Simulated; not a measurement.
System: Ta wire along [100], 24 atoms a period.

The cell holds 24 atoms: 24 Ta. Cell: a = 16.760 Å, b = 16.760 Å, c = 3.180 Å, α = 90.0°, β = 90.0°, γ = 90.0°. Vacuum lies along a and b. The structure's axis is c.

```xyz
24
Lattice="16.7600 0.0000 0.0000 0.0000 16.7600 0.0000 0.0000 0.0000 3.1797" Properties=species:S:1:pos:R:3
Ta    3.5105    5.0504    0.0000
Ta    3.4688    8.3800    0.0000
Ta    3.5105   11.7096    0.0000
Ta    6.6992    5.0284    0.0000
Ta    6.7003    8.3800    0.0000
Ta    6.6992   11.7316    0.0000
Ta   10.0608    5.0284    0.0000
Ta   10.0597    8.3800    0.0000
Ta   10.0608   11.7316    0.0000
Ta   13.2495    5.0504    0.0000
Ta   13.2912    8.3800    0.0000
Ta   13.2495   11.7096    0.0000
Ta    5.0504    3.5105    1.5899
Ta    5.0284    6.6992    1.5899
Ta    5.0284   10.0608    1.5899
Ta    5.0504   13.2495    1.5899
Ta    8.3800    3.4688    1.5899
Ta    8.3800    6.7003    1.5899
Ta    8.3800   10.0597    1.5899
Ta    8.3800   13.2912    1.5899
Ta   11.7096    3.5105    1.5899
Ta   11.7316    6.6992    1.5899
Ta   11.7316   10.0608    1.5899
Ta   11.7096   13.2495    1.5899
```

Computed with an electronic-structure code: DFT PBE, plane waves, PAW; bands of a perfect wire; PAW set soft_1. Settings: cutoff 420 eV, 1×1×26 k-mesh, Fermi-Dirac occupations, smearing width 0.05 eV, PAW set soft 1. Spin-orbit coupling is left out.

Predict the electronic bands.

An even count of 312 valence electrons could fill 156 bands, but bands overlap in energy here, so the system is a metal. Of the bands kept, 11 cross the Fermi level on this path.

The electronic bands at the labelled points (eV, zero at the Fermi level; # counts the bands kept):

| point | #45 | #46 | #47 | #48 | #49 | #50 | #51 | #52 |
| --- | --- | --- | --- | --- | --- | --- | --- | --- |
| Γ | 0.10 | 0.13 | 0.18 | 0.18 | 0.18 | 0.27 | 0.32 | 0.32 |
| halfway | -0.51 | -0.44 | -0.44 | -0.44 | -0.11 | -0.11 | -0.02 | -0.01 |
| Z | -0.20 | -0.20 | -0.10 | -0.10 | 0.21 | 0.21 | 0.44 | 0.44 |

Run time: 6.1 min on 4 threads of Arm Neoverse V1, shared host (SCF, bands and DOS, PBE, Ta, 24 atoms, k-mesh 1×1×26, cutoff 420 eV).

[Logs are printed without paths, hosts, clocks, repeated set-up lines and the standing remarks that a program may print on its own settings, such as how far it seeks lower states.]

[Hosts, paths, dates, database ids (printed as entryN), source tags and the programs' standing remarks are cut or masked in the printed files.]
